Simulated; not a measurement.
The crystal is PtS2 (1T monolayer).

The cell holds 3 atoms: 1 Pt and 2 S. Cell: a = 3.541 Å, b = 3.541 Å, c = 28.200 Å, α = 90.0°, β = 90.0°, γ = 120.0°. Vacuum lies along c.

```xyz
3
Lattice="3.5415 0.0000 0.0000 -1.7707 3.0670 0.0000 0.0000 0.0000 28.2000" Properties=species:S:1:pos:R:3
Pt    0.0000    0.0000   14.1000
S     0.0000    2.0447   15.3418
S     1.7707    1.0223   12.8582
```

The structure was relaxed with PBE-D3(BJ). At the settings of the band run the largest force is still 0.06 eV/Å. The runs that relaxed it are not among those shown. Spin-orbit coupling is left out unless a run names it.

Gaps computed with an electronic-structure code without a self-energy: PBE 1.82 eV, PBE+SOC 1.78 eV and HSE06 2.67 eV.

Question: What gap should G0W0 on PBE give (6×6×1 mesh, 451 empty bands, screening to 75 eV, PAW set soft_1 files)?

About 3.12 eV: on its mesh the run moves the gap from 2.08 eV by +1.04 eV. Among the scalar-relativistic levels given, HSE06 is nearest (−0.45 eV). Spin-orbit coupling is not in that value; its −0.04 eV at the PBE level would bring it to about 3.08 eV. Bands and cutoff are finite, so the gap is not at the basis limit. The miss can reach some tenths of an eV and take either sign; the mesh is an error of its own. The mesh in the plane is coarse for a sheet; gap and any exciton binding can still move on denser ones. The runs have no spin polarisation. For a closed low-spin shell that is the natural state; where a d or f shell is open it is a constraint, and the gap is then not the crystal's own. With d states at the gap, one-shot GW leans hard on its start. The many-body steps are scalar-relativistic: spin-orbit coupling is not in them.

Measured cost of this study's runs, whether or not they are used above (PtS2, 3 atoms, k-mesh 6×6×1, cutoff 420 eV), all on 4 threads of Arm Neoverse V1, shared host:

| run | level | empty bands | screening cutoff | frequencies | wall time |
| --- | --- | --- | --- | --- | --- |
| SCF and bands | PBE | – | – | – | 2.3 s |
| G0W0 | PBE | 451 | 75 eV | contour deformation | 1.9 min |
| SCF and bands | HSE06 | – | – | – | 62 s |
| SCF and bands | PBE, spin-orbit | – | – | – | 9.5 s |

[Paths, hosts, dates, memory and timing lines, banners, echoed tables and standing remarks are left out of the program output.]

[Logs are printed without paths, hosts, clocks, repeated set-up lines and the standing remarks that a program may print on its own settings, such as how far it seeks lower states.]

[Runs of the session that timed out or met a known fault of the program may be left out.]

[Cells called generated may have been cut or substituted from an entry of the Crystallography Open Database or the Materials Project.]

[Hosts, paths, dates, database ids (printed as entryN), source tags and the programs' standing remarks are cut or masked in the printed files.]
